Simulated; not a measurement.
**PdS2 monolayer (2H): phonons and vibrational spectra**

The cell holds 3 atoms: 1 Pd and 2 S. Cell: a = 3.828 Å, b = 3.828 Å, c = 30.000 Å, α = 90.0°, β = 90.0°, γ = 120.0°. Vacuum lies along c.

```yaml
method: DFT PBEsol, scalar-relativistic, plane waves, PAW
program: unnamed code
settings_of_one_run: cutoff 420 eV, 12×12×1 k-mesh, 3×3×1 q-mesh, Methfessel-Paxton occupations, smearing width 0.15 eV
cost: 5 runs, 2.6 min in all on 8 threads of Arm Neoverse V2, shared host (the runs of this entry)
notes: Values taken over the cell’s volume include its vacuum. The program’s warnings: eigensolver not converged, phonon interpolation lacks dipole term and vibrations at or below zero. With no gap, or one that is small against the smearing, the frequencies hang on the k mesh and the smearing, most of all near Kohn anomalies. In a sheet or slab the interpolated bending branch near Γ is rough, since the rotational sum rule isn’t imposed. A semilocal functional can close a gap that the real compound would have, so the metallic treatment may be an artefact of the level. A phonon run warned that its eigensolver left some bands unconverged in a pass. The starting cell was built on a prototype and not taken from a measurement. These are harmonic frequencies at zero temperature: anharmonic shifts, linewidths and thermal expansion are left out.
space_group_after_relaxation_within_0p01_a: P-6m2
area_per_atom: 4.23 Å²
electronic_character: no gap on this mesh
highest_optical_mode_at_the_zone_centre_no_lo_to_term: 484 cm⁻¹
lowest_optical_zone_centre_mode: -119 cm⁻¹
lowest_mode_on_the_q_mesh_acoustic_modes_at_gamma_apart: -119 cm⁻¹
highest_frequency_on_the_path_or_at_a_solved_wavevector: 484 cm⁻¹
imaginary_modes_on_the_3x3x1_q_mesh: yes
```

Modes are clearly imaginary (beyond 10i cm⁻¹) at 1 of the 3 irreducible wavevectors, most at Γ (119.0i cm⁻¹), so this structure is not a minimum of the energy. The optical modes at Γ span -119 to 484 cm⁻¹ (negative means imaginary).

[Logs are printed without paths, hosts, clocks, repeated set-up lines and the standing remarks that a program may print on its own settings, such as how far it seeks lower states.]

[Hosts, paths, dates, database ids (printed as entryN), source tags and the programs' standing remarks are cut or masked in the printed files.]
